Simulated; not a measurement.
# Metal on semiconductor: SiC/Be2C/NbN, part 5 of 5

Is SiC/Be2C/NbN a contact for electrons or for holes? The semiconductor is SiC zinc blende(111), undoped, with its far face capped by hydrogen, and the metal is NbN rock salt(111), with Be2C fluorite(111) between them (whole trilayers). After relaxation the nearest pair at the metal is N–Be at 1.71 Å, along the normal. The common net has a side of 3.097 Å, which strains the semiconductor by +0.0 %, the layer between by +1.1 % and the metal by -0.9 %, against typed lattice constants near PBE's. The first steps treat the bulk crystals alone.

PBE DFT, plane waves, PAW files (the session's first sound run).

So far. Step 7 (T(E) from the semiconductor into the metal, atomic …): The semiconductor's channels close between -0.95 and +0.50 eV. In the worse lead the potential repeats within 77 meV, which the program flags as too much for a lead, so the metal lead, which has this step, is on the short side. At one or more of this run's solves the program warned of density in the dipole ramp over its bound, where dipole, forces and levels can be off.

### Step 9. The first cell with another functional

This step: LDA DFT, plane waves, PAW files; ballistic transmission by layer matching between semi-infinite leads.

System of this step: SiC/Be2C/NbN. The cell holds 35 atoms: 9 C, 7 Si, 4 Be, 7 N, 7 Nb and 1 H. Cell: a = 3.097 Å, b = 3.097 Å, c = 55.371 Å, α = 90.0°, β = 90.0°, γ = 120.0°. Regions: left electrode, 14 atoms (7 C and 7 Si); barrier, 6 atoms (4 Be and 2 C); right electrode, 14 atoms (7 N and 7 Nb). Vacuum lies along c.

The first cell is run again with another functional of like gap, which tests the alignment more than the gap.

Input file input.yaml:

```yaml
crystal:
  lattice:
    - [3.097, 0.0, 0.0]
    - [-1.5485, 2.6820806755, 0.0]
    - [0.0, 0.0, 55.371025849]
  atoms:
    - { symbol: C, position: [0.66666667, 0.33333333, 0.1462858937] }
    - { symbol: Si, position: [0.0, 0.0, 0.15770178] }
    - { symbol: C, position: [0.0, 0.0, 0.1919536846] }
    - { symbol: Si, position: [0.33333333, 0.66666667, 0.2033695709] }
    - { symbol: C, position: [0.33333333, 0.66666667, 0.2376214755] }
    - { symbol: Si, position: [0.66666667, 0.33333333, 0.2490373618] }
    - { symbol: C, position: [0.66666667, 0.33333333, 0.2832892664] }
    - { symbol: Si, position: [0.0, 0.0, 0.2947051527] }
    - { symbol: C, position: [0.0, 0.0, 0.3289570573] }
    - { symbol: Si, position: [0.33333333, 0.66666667, 0.3403729436] }
    - { symbol: C, position: [0.33333333, 0.66666667, 0.3746248482] }
    - { symbol: Si, position: [0.66666667, 0.33333333, 0.3860407345] }
    - { symbol: C, position: [0.66666667, 0.33333333, 0.4204437689] }
    - { symbol: Si, position: [0.0, 0.0, 0.4316664369] }
    - { symbol: Be, position: [0.33333333, 0.66666667, 0.4745346559] }
    - { symbol: C, position: [0.66666667, 0.33333333, 0.4845148733] }
    - { symbol: Be, position: [0.0, 0.0, 0.4955272583] }
    - { symbol: Be, position: [0.66666667, 0.33333333, 0.5196147653] }
    - { symbol: C, position: [0.0, 0.0, 0.528452955] }
    - { symbol: Be, position: [0.33333333, 0.66666667, 0.5428201497] }
    - { symbol: "N", position: [0.33333333, 0.66666667, 0.5737887381] }
    - { symbol: Nb, position: [0.66666667, 0.33333333, 0.5933939613] }
    - { symbol: "N", position: [0.0, 0.0, 0.6172574248] }
    - { symbol: Nb, position: [0.33333333, 0.66666667, 0.6405594855] }
    - { symbol: "N", position: [0.66666667, 0.33333333, 0.6638615461] }
    - { symbol: Nb, position: [0.0, 0.0, 0.6871636067] }
    - { symbol: "N", position: [0.33333333, 0.66666667, 0.7104656674] }
    - { symbol: Nb, position: [0.66666667, 0.33333333, 0.733767728] }
    - { symbol: "N", position: [0.0, 0.0, 0.7570697887] }
    - { symbol: Nb, position: [0.33333333, 0.66666667, 0.7803718493] }
    - { symbol: "N", position: [0.66666667, 0.33333333, 0.80367391] }
    - { symbol: Nb, position: [0.0, 0.0, 0.8269759706] }
    - { symbol: "N", position: [0.33333333, 0.66666667, 0.8502780312] }
    - { symbol: Nb, position: [0.66666667, 0.33333333, 0.8735800919] }
    - { symbol: H, position: [0.66666667, 0.33333333, 0.1264199081] }
kpoints:
  mp_grid: { grid: [12, 12, 1] }
scf:
  occupations: { method: fermi_dirac, width: 0.1 }
  max_iter: 150
hamiltonian:
  xc: lda
efield:
  axis: 3
  dipole_correction: true
output:
  transmission:
    kmesh: [18, 18]
    e_range: [-2.5, 2.5]
    de: 0.05
    leads: [[5, 7], [27, 29]]
  dos: { projected: true, e_range: [-6, 5], de: 0.05 }
  write_potential: true
  write_density: true
  volumetric_format: npy
```

Launch:

```bash
> dft run input.yaml --threads 4 --pin off --max-ram 16384MiB --backend cpu --events-out ev --progress --plain --runs-dir out
```

Numbers of over 12 decimals in the logs are rounded to 6 here.

Log:

```text
[...]
Crystal: 35 atoms, lattice volume = 459.934 Å³
Basis set: ecut = 420 eV, 8921 PW (Γ)
Bands: 135, of which v1, the nominal top of the filled ones, is band 100 counted from 1 (99 counted from 0)
Symmetry: 6 space group operations
[...]
k-points: 19 of 144 (time reversal used)
[...]
SCF iter   1: F=—  HF=-40549.101903 eV  |F-HF|=—  |Δ(HF+E_count)|=         —  Δρ=1.01e-2  dr2=1.62e1  ethr=1.77e-3  p=-0.168 e·Å  D=-6.61e-2 V/Å  ΔV_dip=3.66 eV  dr2_dipole=1.94e1  V_vac-E_F(+/−)=5.39/1.77 eV  ⟨swp⟩=8.5  Hψ=13624  notcnv=0  defer=53
[...]
SCF iter  14: F=-40548.783158 eV  HF=-40548.783158 eV  |F-HF|=6.12e-8  |Δ(HF+E_count)|=   1.12e-8  Δρ=2.30e-6  dr2=7.28e-8  ethr=5.03e-11  p=-0.071 e·Å  D=-2.81e-2 V/Å  ΔV_dip=1.55 eV  dr2_dipole=4.83e-9  V_vac-E_F(+/−)=5.07/3.53 eV  ⟨swp⟩=21.1  Hψ=9320  notcnv=0
[...]
SCF 1 converged in 14 iterations: F = -40548.783158 eV  dr2 = 7.28e-8
[...]
transmission: 189 of 1887 steps passed
transmission: 378 of 1887 steps passed
[...]
transmission: 1887 of 1887 steps passed
[...]
SCF converged after 14 iterations
Free energy (F): -40548.783158 eV
[...]
Internal energy: -40548.457289 eV  (E = F + TS)
E sigma→0 (E₀):  -40548.620224 eV
Entropy (-TS):   -0.325868 eV (-9.311 meV/atom)
Fermi energy:    9.316620 eV
Dipole field:    D = -0.028001 V/Å  (p = -0.071173 e·Å, saw-weighted, corrected)
Work function:   Φ+ = 5.0630 eV (in doubt: plateau slope 1.0e-1 eV/Å)   Φ− = 3.5269 eV
[...]
--- Band table (eV; the first three rows and the last of 19) ---
  k-point 0: bands = [... 96 lower, 8.5829, 8.5829, 8.7511, 8.7511, 9.1278, 9.1963, 9.1963, 9.5204, ... 31 higher]
  k-point 1: bands = [... 96 lower, 8.5018, 8.6712, 8.7752, 8.7911, 9.1369, 9.2809, 9.3307, 9.3967, ... 31 higher]
  k-point 2: bands = [... 96 lower, 8.5536, 8.6659, 8.7870, 9.0999, 9.1953, 9.2790, 9.3120, 9.6293, ... 31 higher]
  k-point 18: bands = [... 96 lower, 8.9715, 9.1713, 9.3201, 9.3739, 9.6162, 9.9330, 10.0285, 10.0727, ... 31 higher]
--- Transmission ---
  basis      : 73 plane waves across, 51 finite elements along
  points     : 37, standing for a mesh of 18 x 18
[...]
channels       : 0.000000e0 a spin
[...]
slowest decay  : 0.1765 /Å at (0.5000, 0.0000)
[...]
channels       : 1.691358e0 a spin
[...]
slowest decay  : 0.0094 /Å at (0.2778, 0.1667)
  junction   : crystal 0 to crystal 1, 16.95 to 40.50 Å
    transmission   : 0.000000e0 a spin
[...]
```

Run time: 1.8 min. Hardware: 4 threads of Intel Xeon Platinum 8375C at 2.90GHz (Ice Lake), shared host; peak memory 2.4 GiB.

Numbers from this step:

| Property | Result |
| --- | --- |
| free energy | -40548.7832 eV |
| Fermi energy | 9.317 eV |
| potential step in the lower lead | 15.3 meV |
| potential step in the upper lead | 76.7 meV |

One spin. Table of transmission, zone mean by energy, zero at the Fermi level:

| energy (eV) | transmission, zone mean |
| --- | --- |
| -2.50 | 0.142 |
| -2.35 | 0.0757 |
| -2.25 | 0.0685 |
| -2.15 | 0.0684 |
| -2.10 | 0.0569 |
| -1.95 | 0.0323 |
| -1.80 | 0.0647 |
| -1.70 | 0.0665 |
| -1.55 | 0.0809 |
| -1.45 | 0.0779 |
| -1.40 | 0.0417 |
| -1.30 | 0.0396 |
| -1.15 | 0.0630 |
| -1.10 | 0.0661 |
| -1.00 | 0.0531 |
| -0.90 | 0.0123 |
| -0.75 | 0 |
| -0.60 | 0 |
| -0.45 | 0 |
| -0.35 | 0 |
| -0.20 | 0 |
| -0.05 | 0 |
| 0.00 | 0 |
| 0.05 | 0 |
| 0.20 | 0 |
| 0.35 | 0 |
| 0.45 | 0 |
| 0.60 | 6.8e-5 |
| 0.75 | 2.7e-4 |
| 0.90 | 3.9e-4 |
| 1.00 | 5.1e-4 |
| 1.15 | 6.1e-4 |
| 1.30 | 4.8e-4 |
| 1.40 | 2.6e-4 |
| 1.55 | 3.9e-4 |
| 1.70 | 6.0e-4 |
| 1.80 | 9.6e-4 |
| 1.95 | 0.00124 |
| 2.10 | 0.00237 |
| 2.25 | 0.00284 |
| 2.35 | 0.00363 |
| 2.50 | 0.00661 |

One spin. Open channels, zone mean against energy, zero at the Fermi level:

| energy (eV) | lower lead | upper lead |
| --- | --- | --- |
| -2.50 | 1.54 | 0.731 |
| -2.35 | 1.50 | 0.75 |
| -2.25 | 1.41 | 0.824 |
| -2.10 | 1.35 | 0.901 |
| -1.95 | 1.13 | 0.957 |
| -1.80 | 0.972 | 1.07 |
| -1.70 | 0.769 | 1.11 |
| -1.55 | 0.620 | 1.09 |
| -1.40 | 0.472 | 1.20 |
| -1.30 | 0.435 | 1.28 |
| -1.15 | 0.287 | 1.33 |
| -1.00 | 0.157 | 1.46 |
| -0.90 | 0.0648 | 1.5 |
| -0.75 | 0 | 1.46 |
| -0.60 | 0 | 1.57 |
| -0.45 | 0 | 1.70 |
| -0.35 | 0 | 1.80 |
| -0.20 | 0 | 1.78 |
| -0.05 | 0 | 1.77 |
| 0.00 | 0 | 1.69 |
| 0.05 | 0 | 1.77 |
| 0.20 | 0 | 1.82 |
| 0.35 | 0 | 2.01 |
| 0.45 | 0 | 1.86 |
| 0.60 | 0.00926 | 2.04 |
| 0.75 | 0.0648 | 2.15 |
| 0.90 | 0.0648 | 2.27 |
| 1.00 | 0.120 | 2.30 |
| 1.15 | 0.139 | 2.47 |
| 1.30 | 0.176 | 2.38 |
| 1.40 | 0.213 | 2.57 |
| 1.55 | 0.231 | 2.25 |
| 1.70 | 0.306 | 2.08 |
| 1.80 | 0.343 | 2.25 |
| 1.95 | 0.343 | 2.10 |
| 2.10 | 0.435 | 2.00 |
| 2.25 | 0.528 | 1.66 |
| 2.35 | 0.528 | 1.61 |
| 2.50 | 0.602 | 1.46 |

Projected DOS an atom over height of the atomic layer and energy from the Fermi level. Layers: H C Si C Si C Si C Si C Si C Si C Si Be C Be Be C Be N Nb N Nb N Nb N Nb N Nb N Nb N Nb; projections on atoms miss part of the total, and the computed bands can run out at the top of the range; a column is the mean of 3 neighbouring layers, the last of those left over.

Values in states/eV, 22 rows by 12 columns, each cell a mean:
```
0.26 0.26 0.34 0.30 0.30 0.04 0.02 0.53 0.54 0.46 0.57 0.49
0.28 0.29 0.29 0.23 0.28 0.03 0.01 0.33 0.68 0.57 0.65 0.69
0.22 0.27 0.37 0.30 0.26 0.03 0.01 0.21 0.62 0.40 0.52 0.63
0.18 0.13 0.14 0.13 0.20 0.03 0.01 0.15 0.44 0.36 0.44 0.54
0.11 0.17 0.20 0.16 0.26 0.04 0.01 0.48 0.96 0.57 0.72 0.58
0.03 0.07 0.06 0.07 0.15 0.03 0.01 0.82 1.17 0.74 1.17 1.06
0.03 0.08 0.09 0.08 0.15 0.05 0.02 0.71 1.31 0.87 1.46 1.08
0.01 0.04 0.05 0.04 0.12 0.06 0.04 0.61 1.13 0.62 1.11 1.19
0.00 0.01 0.02 0.02 0.10 0.06 0.05 0.52 0.70 0.50 0.84 0.75
0.00 0.00 0.00 0.01 0.15 0.09 0.13 0.41 0.58 0.38 0.65 0.62
0.00 0.00 0.00 0.04 0.38 0.11 0.16 0.33 0.52 0.36 0.48 0.98
0.04 0.03 0.02 0.05 0.17 0.28 0.46 0.21 0.45 0.29 0.40 0.97
0.15 0.22 0.15 0.20 0.09 0.28 0.40 0.19 0.42 0.26 0.36 0.66
0.23 0.43 0.31 0.39 0.17 0.20 0.24 0.14 0.31 0.23 0.34 0.43
0.32 0.63 0.44 0.61 0.31 0.27 0.29 0.18 0.22 0.17 0.26 0.25
0.33 0.62 0.40 0.63 0.39 0.39 0.29 0.48 0.18 0.16 0.24 0.18
0.36 0.64 0.49 0.62 0.44 0.35 0.30 0.80 0.15 0.11 0.15 0.09
0.31 0.62 0.49 0.59 0.47 0.29 0.27 0.51 0.10 0.08 0.07 0.04
0.33 0.55 0.43 0.53 0.45 0.26 0.21 0.60 0.15 0.23 0.13 0.09
0.33 0.41 0.34 0.42 0.41 0.25 0.20 0.41 0.31 0.40 0.33 0.33
0.37 0.31 0.31 0.38 0.37 0.28 0.26 0.75 0.56 0.60 0.52 0.71
0.37 0.35 0.35 0.40 0.31 0.16 0.14 1.15 1.19 1.52 1.05 1.24
```
Columns: height of the atomic layer (Å) from 7.94 to 47.7 (not evenly spaced); rows upwards: energy from the Fermi level (eV) from -6 to 5.

The semiconductor's channels close between -0.85 and +0.50 eV. In the worse lead the potential repeats within 77 meV, which the program flags as too much for a lead, so the metal lead, which has this step, is on the short side. At one or more of this run's solves the program warned of density in the dipole ramp over its bound, where dipole, forces and levels can be off.

### Step 10. The same cell, other settings

This step: PBE DFT, plane waves, PAW files; ballistic transmission by layer matching between semi-infinite leads; changed: kpoints.mp_grid.grid = [10, 10, 1].

It is meant to test whether the SCF mesh is converged. Where the input is shown as a difference, that is against the step before, not the twin.

input.yaml, as its differences from that of step 9:

```diff
@@ -42,3 +42,3 @@
 kpoints:
-  mp_grid: { grid: [12, 12, 1] }
+  mp_grid: { grid: [10, 10, 1] }
 scf:
@@ -47,3 +47,3 @@
 hamiltonian:
-  xc: lda
+  xc: pbe
 efield:
```

Log:

```text
[...]
Crystal: 35 atoms, lattice volume = 459.934 Å³
Basis set: ecut = 420 eV, 8921 PW (Γ)
Bands: 135, of which v1, the nominal top of the filled ones, is band 100 counted from 1 (99 counted from 0)
Symmetry: 6 space group operations
[...]
k-points: 14 of 100 (time reversal used)
[...]
SCF iter   1: F=—  HF=-41664.063058 eV  |F-HF|=—  |Δ(HF+E_count)|=         —  Δρ=7.27e-3  dr2=1.98e1  ethr=1.77e-3  p=-0.168 e·Å  D=-6.61e-2 V/Å  ΔV_dip=3.66 eV  dr2_dipole=2.28e1  V_vac-E_F(+/−)=5.11/1.49 eV  ⟨swp⟩=8.6  Hψ=10257  notcnv=0  defer=27
[...]
SCF iter  14: F=-41663.783757 eV  HF=-41663.783757 eV  |F-HF|=5.69e-8  |Δ(HF+E_count)|=   6.10e-9  Δρ=1.95e-6  dr2=5.94e-8  ethr=5.03e-11  p=-0.068 e·Å  D=-2.68e-2 V/Å  ΔV_dip=1.48 eV  dr2_dipole=1.54e-8  V_vac-E_F(+/−)=4.81/3.34 eV  ⟨swp⟩=20.2  Hψ=7992  notcnv=0
[...]
SCF 1 converged in 14 iterations: F = -41663.783757 eV  dr2 = 5.94e-8
[...]
transmission: 186 of 1850 steps passed
transmission: 370 of 1850 steps passed
[...]
transmission: 1850 of 1850 steps passed
[...]
SCF converged after 14 iterations
Free energy (F): -41663.783757 eV
[...]
Internal energy: -41663.481586 eV  (E = F + TS)
E sigma→0 (E₀):  -41663.632672 eV
Entropy (-TS):   -0.302170 eV (-8.633 meV/atom)
Fermi energy:    9.573276 eV
Dipole field:    D = -0.026929 V/Å  (p = -0.068446 e·Å, saw-weighted, corrected)
Work function:   Φ+ = 4.8150 eV (in doubt: plateau slope 1.0e-1 eV/Å)   Φ− = 3.3389 eV
[...]
--- Band table (eV; the first three rows and the last of 14) ---
  k-point 0: bands = [... 96 lower, 8.8500, 8.8511, 9.0409, 9.0409, 9.3866, 9.4648, 9.4648, 9.8030, ... 31 higher]
  k-point 1: bands = [... 96 lower, 8.7464, 8.9840, 9.1347, 9.1457, 9.3759, 9.4797, 9.6333, 9.6479, ... 31 higher]
  k-point 2: bands = [... 96 lower, 8.9162, 9.0039, 9.1510, 9.3158, 9.4654, 9.6878, 9.6951, 9.9700, ... 31 higher]
  k-point 13: bands = [... 96 lower, 9.2561, 9.3411, 9.5536, 9.8866, 9.9590, 10.2443, 10.4665, 10.5327, ... 31 higher]
--- Transmission ---
  basis      : 73 plane waves across, 50 finite elements along
  points     : 37, standing for a mesh of 18 x 18
[...]
channels       : 0.000000e0 a spin
[...]
slowest decay  : 0.1790 /Å at (0.5000, 0.0000)
[...]
channels       : 1.691358e0 a spin
[...]
slowest decay  : 0.0094 /Å at (0.2778, 0.1667)
  junction   : crystal 0 to crystal 1, 16.95 to 40.50 Å
    transmission   : 0.000000e0 a spin
[...]
```

It took 94 s on 4 threads; peak memory 2.1 GiB; 6.1 min of CPU time.

Residual by cycle:

cycle, log10 residual and a bar from the least value:
```
        1        1.3 ##############################
        2        0.9 #############################
        3       -0.2 #########################
        5       -1.7 ####################
        6       -2.0 ##################
        7       -2.4 #################
        8       -3.4 #############
        9       -3.5 #############
       10       -4.6 #########
       12       -5.9 #####
       13       -6.4 ###
       14       -7.2
```

The setting was moved on purpose (kpoints.mp_grid.grid = [10, 10, 1]), yet the run converged, and its energy lies within 1 meV an atom of the base run's, at the same geometry.

The mean transmission between -2.50 and +2.50 eV is 0.0187 against 0.0183 in the twin: a change of +2 %.

Side by side:

| quantity | this run | sound run | difference |
| --- | --- | --- | --- |
| free energy (eV) | -41663.78 | -41663.75 | -0.0318 |
| Fermi energy (eV) | 9.5733 | 9.5773 | -0.00401 |
| potential step in the lower lead (meV) | 14.8 | 14.7 | 0.100 |
| potential step in the upper lead (meV) | 61.1 | 76.6 | -15.5 |

One result that differs is the potential step in the upper lead, 61.1 meV against 76.6 meV.

### Step 11. Results

```json
{
 "valence edge of the semiconductor lead against the Fermi level, 6 planes": "-0.90 eV",
 "conduction edge of the semiconductor lead against the Fermi level, 6 planes": "+0.50 eV",
 "valence edge of the semiconductor lead against the Fermi level, 9 planes": "-0.90 eV",
 "conduction edge of the semiconductor lead against the Fermi level, 9 planes": "+0.50 eV",
 "valence edge of the semiconductor lead against the Fermi level, 12 planes": "-0.95 eV",
 "conduction edge of the semiconductor lead against the Fermi level, 12 planes": "+0.50 eV",
 "valence edge of the semiconductor lead against the Fermi level, LDA": "-0.85 eV",
 "conduction edge of the semiconductor lead against the Fermi level, LDA": "+0.50 eV"
}
```

What this shows: The metal's Fermi level lies in the gap of the semiconductor, 0.50 eV under the first conduction channel and 0.90 eV over the last valence one, as read in the lead, away from the contact; bands can bend on the way there. The edges are read from the typed mesh and energy grid, to 0.05 eV at best. Adding 6 atomic planes to the layer under the metal moves the conduction edge by +0.00 eV, about one grid step or less. LDA moves the edges to -0.85 and +0.50 eV, 1.35 eV apart on the grid against 1.40 eV. The semiconductor is undoped and only a few nanometres thick, with its far face capped by hydrogen. A semilocal functional narrows gaps, and the two barriers add up to the gap, so their sum is too small. No spin-orbit coupling, phonons, disorder or image charges enter; the interfaces are ordered, one cell wide and lattice-matched by strain. Semilocal gaps are too small, which can bring a band edge of the barrier nearer to the Fermi level than it is.

[Logs are printed without paths, hosts, clocks, repeated set-up lines and the standing remarks that a program may print on its own settings, such as how far it seeks lower states.]

[Hosts, paths, dates, database ids (printed as entryN), source tags and the programs' standing remarks are cut or masked in the printed files.]
